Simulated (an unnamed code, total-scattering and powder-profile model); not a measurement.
## BiN: G(r) from the structure

Space group Fm-3m (no. 225), a = 5.0834 Å.

```csv
site,atom,x,y,z
4b,Bi,1/2,0,0
4a,N,0,0,0
```

A made-up structure: cell and coordinates come from a PBEsol relaxation of a made-up starting structure.

G(r) = 4πr[ρ(r) − ρ₀] is calculated in real space: each pair gives a Gaussian of variance (Ui + Uj)(1 − δ₂/r² + Qbroad²r²) and weight bi bj/⟨b⟩², damped by exp(−(Qdamp r)²/2) and cut at Qmax. Settings: neutron weights, Uiso Bi 0.0054, N 0.012 Å², Qmax 40 Å⁻¹, Qdamp 0.006 Å⁻¹, Qbroad 0.017 Å⁻¹, δ₂ 2 Å², r up to 10.0 Å.

Predict G(r) up to 10 Å.

| maximum (Å) | G (Å⁻²) | heaviest pairs near it |
| --- | --- | --- |
| 2.54 | 6.6 | Bi–N 2.542 Å, 6 per Bi on average |
| 3.59 | 8.7 | N–N 3.595 Å, 12 per N on average; Bi–Bi 3.595 Å, 12 per Bi on average |

Weights bi bj/⟨b⟩² an atom pair: Bi–Bi 0.91, Bi–N 1.00, N–N 1.09.

Maxima of clear prominence from the shortest distance on, r in Å (G in Å⁻²): 2.54 (6.6), 3.59 (8.7), 4.40 (2.4), 5.08 (0.0), 5.68 (8.7), 6.22 (7.6), 7.19 (-0.1), 7.63 (6.3), 8.04 (3.5), 8.42 (2.4), 9.50 (8.9).

```tsv
r (Å)	G (Å⁻²)
0.90	-0.69
1.00	-0.77
1.20	-0.92
1.30	-0.99
1.40	-1.07
1.60	-1.23
1.70	-1.30
1.80	-1.38
2.00	-1.53
2.10	-1.60
2.20	-1.62
2.40	1.88
2.50	6.05
2.60	5.45
2.70	0.96
2.90	-2.18
3.00	-2.29
3.10	-2.36
3.30	-1.86
3.40	0.22
3.50	5.31
3.70	4.50
3.80	-0.46
3.90	-2.43
4.10	-2.81
4.20	-1.65
4.30	0.84
4.50	0.82
4.60	-1.85
4.70	-3.19
4.90	-2.53
5.00	-0.84
5.10	-0.08
5.30	-3.09
5.40	-2.79
5.50	0.55
5.60	6.32
5.80	4.34
5.90	-0.77
6.00	-1.55
6.20	7.37
6.30	5.37
6.40	-0.43
6.60	-4.77
6.70	-5.07
6.80	-5.10
7.00	-3.70
7.10	-1.39
7.20	-0.14
7.40	-1.66
7.50	2.18
7.60	6.08
7.80	0.59
7.90	0.27
8.00	3.13
8.20	-0.46
8.30	0.14
8.40	2.29
8.50	1.23
8.70	-3.62
8.80	-3.52
8.90	-3.62
9.10	0.51
9.20	1.69
9.30	1.52
9.50	8.86
9.60	4.75
9.70	-2.38
9.90	-7.02
10.00	-6.82
```

Measured cost: 2.7 s on 4 threads of Arm Neoverse V1, shared host (unnamed code, cell relaxation, PBEsol, BiN, 2 atoms, k-mesh 9×9×9, cutoff 420 eV).

[Logs are printed without paths, hosts, clocks, repeated set-up lines and the standing remarks that a program may print on its own settings, such as how far it seeks lower states.]

[A formula made up here can match a known compound.]
